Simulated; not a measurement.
# Calculated records

### Lattice dynamics of NaLiC2 (built on the sites of a database entry of NaC)

The structure is orthorhombic, space group Imm2 (No. 44). The conventional cell has a = 3.979 Å, b = 5.084 Å, c = 5.919 Å, α = 90.00°, β = 90.00°, γ = 90.00°. Nearest to Li lie 6 C at 2.32 to 2.66 Å. Nearest to Na lie 6 C at 2.44 to 2.54 Å. C has 1 C at 1.26 Å and 3 Li at 2.32 to 2.66 Å and 3 Na at 2.44 to 2.54 Å nearest. Farther neighbours are not listed.

```yaml
method: DFT PBEsol, scalar-relativistic, plane waves, norm-conserving pseudopotentials
program: unnamed code
settings_of_one_run: cutoff 1197.3 eV, 8×8×8 k-mesh, fixed occupations
cost: 4 runs, 6 min in all on 4 threads of Intel Xeon 6975P-C (Granite Rapids), shared host (the runs of this entry)
notes: The structure was built from a prototype and need not be the compound’s stable phase. The starting cell was built on a prototype and not taken from a measurement, so the phase need not exist. These are harmonic frequencies at zero temperature: anharmonic shifts, linewidths and thermal expansion are left out.
space_group_after_relaxation_within_0p01_a: Imm2
volume_per_atom: 15.0 Å³
gap_on_the_k_mesh: 3.32 eV
highest_optical_mode_at_the_zone_centre_no_lo_to_term: 1875 cm⁻¹
top_of_the_zone_centre_spectrum_with_the_field: 1875 cm⁻¹
lowest_optical_zone_centre_mode: 160 cm⁻¹
mean_high_frequency_dielectric_constant: 2.89
mean_static_dielectric_constant: 7.32
largest_born_charge_third_of_the_trace: 0.991 e
imaginary_modes_at_gamma_the_only_wavevector_solved: none
```

The structure is stable against zone-centre distortions, since no mode there is imaginary; other wavevectors were not solved, so zone-boundary instabilities are untested. Without the field, the optical modes at Γ span 160 to 1875 cm⁻¹.

[Logs are printed without paths, hosts, clocks, repeated set-up lines and the standing remarks that a program may print on its own settings, such as how far it seeks lower states.]

[Hosts, paths, dates, database ids (printed as entryN), source tags and the programs' standing remarks are cut or masked in the printed files.]
